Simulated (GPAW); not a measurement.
Entries from a set of simulations; values are calculated unless marked as measured.

```
A Rh chain with a Zn atom bridging one bond: transmission at several levels
1.0
     9.00000    0.00000    0.00000
     0.00000    9.00000    0.00000
     0.00000    0.00000   32.40000
Rh Zn
14 1
Direct
  0.50000 0.50000 0.03549
  0.50000 0.50000 0.10648
  0.50000 0.50000 0.17747
  0.50000 0.50000 0.24846
  0.50000 0.50000 0.31944
  0.50000 0.50000 0.39043
  0.50000 0.50000 0.46142
  0.50000 0.50000 0.53858
  0.50000 0.50000 0.60957
  0.50000 0.50000 0.68056
  0.50000 0.50000 0.75154
  0.50000 0.50000 0.82253
  0.50000 0.50000 0.89352
  0.50000 0.50000 0.96451
  0.72677 0.50000 0.50000
# method: GPAW LCAO, PAW setups; Landauer transmission from Green's functions with principal layers (ASE), zero bias (and 1 further level or step)
# program: GPAW 26.7.0
# settings of one run: DZP basis, PBE, grid spacing 0.2 Å, smearing width 0.1 eV, energies (-3, 3, 0.075) eV, broadening 0.0001 eV, 1×1×3 SCF mesh, 10 k-points along the leads, period 11.5 Å, temperature 300 K, bias (0.1, 0.2, 0.5, 1, 1.5, 2) V
# cost: 6 runs, 15 min in all on 1 thread of Intel Xeon 6975P-C (Granite Rapids), shared host (the runs of this entry)
# notes: The geometry was built from estimated bond lengths and not relaxed, so the numbers describe this model structure. The run had no spin polarisation, so a magnetic state, which chains and small molecules with open shells often have, wasn’t tested. The currents use the zero-bias T(E) throughout, which holds only while the bias is small against the distance to the nearest feature.
# conductance: 3.47 G₀
# transmission at the Fermi level, mean of the spins: 3.38
```

[Logs are printed without paths, hosts, clocks, repeated set-up lines and the standing remarks that a program may print on its own settings, such as how far it seeks lower states.]

[Hosts, paths, dates, database ids (printed as entryN), source tags and the programs' standing remarks are cut or masked in the printed files.]
